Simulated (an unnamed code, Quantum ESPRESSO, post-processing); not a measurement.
# Calculated records

```
! title: Ballistic transmission: 1 layers of MgO(001) between Au(100) leads
! method: plane-wave DFT, LDA, JTH PAW pseudopotentials (and 3 further levels or steps)
! program: Quantum ESPRESSO 7.5, the unnamed code and post-processing
! settings of one run: cutoff 45 Ry, smearing, Marzari-Vanderbilt smearing, smearing width 0.01 Ry, SCF threshold 1.00e-7 Ry, jth-lda-2.0 potentials, 8×8×1 k-mesh, mpi ranks 4, pools 4, omp threads 1, 1 layers
! notes: This run has no spin polarisation although its electron count is odd. The mean rests on 15 distinct points, the heaviest weighing 0.12, and the mesh was not tested, so even the second digit is unsure. The geometry is as built, not relaxed, and the leads are short. A semilocal barrier gap is too small, so real barriers mostly pass less. Spin-orbit coupling is left out; depending on the atoms that carry the levels of interest, it can split and shift them by tenths of an eV to an eV or more.
! conductance from T at the Fermi level, a cell (G₀ = 2e²/h): 0.388 G₀
! conductance per area: 346 S/μm²
! lead channels per spin: 0.83
! the same conductance by the unnamed code: 0.403 G₀
CELL_PARAMETERS angstrom
2.94864 0.00000 0.00000
0.00000 2.94864 0.00000
0.00000 0.00000 30.22000
ATOMIC_POSITIONS crystal
Au 0.00000 0.00000 0.00000
Au 0.50000 0.50000 0.06899
Au 0.00000 0.00000 0.13799
Au 0.50000 0.50000 0.20698
Au 0.00000 0.00000 0.27598
Au 0.50000 0.50000 0.34497
O 0.50000 0.50000 0.43101
Mg 0.00000 0.00000 0.43101
Au 0.50000 0.50000 0.51704
Au 0.00000 0.00000 0.58604
Au 0.50000 0.50000 0.65503
Au 0.00000 0.00000 0.72402
Au 0.50000 0.50000 0.79302
Au 0.00000 0.00000 0.86201
Au 0.50000 0.50000 0.93101
```

Wall times in the study that this comes from, which may hold more runs than are used here (LDA, MgAu13O, 15 atoms), on shared hosts:

| program | run | k-mesh | cutoff | hardware | wall time |
| --- | --- | --- | --- | --- | --- |
| unnamed code | SCF and transmission | 8×8×1 | 420 eV | 4 threads of Arm Neoverse V2 | 19 s |

Each time is that of one step. Some steps read the files of earlier runs, which need not all be listed here.

[Logs are printed without paths, hosts, clocks, repeated set-up lines and the standing remarks that a program may print on its own settings, such as how far it seeks lower states.]

[Hosts, paths, dates, database ids (printed as entryN), source tags and the programs' standing remarks are cut or masked in the printed files.]

[Maps of the electrostatic potential energy from the unnamed code leave out the sawtooth potential of an applied field or a dipole correction, so their vacuum need not be flat; planar profiles and work functions include it.]
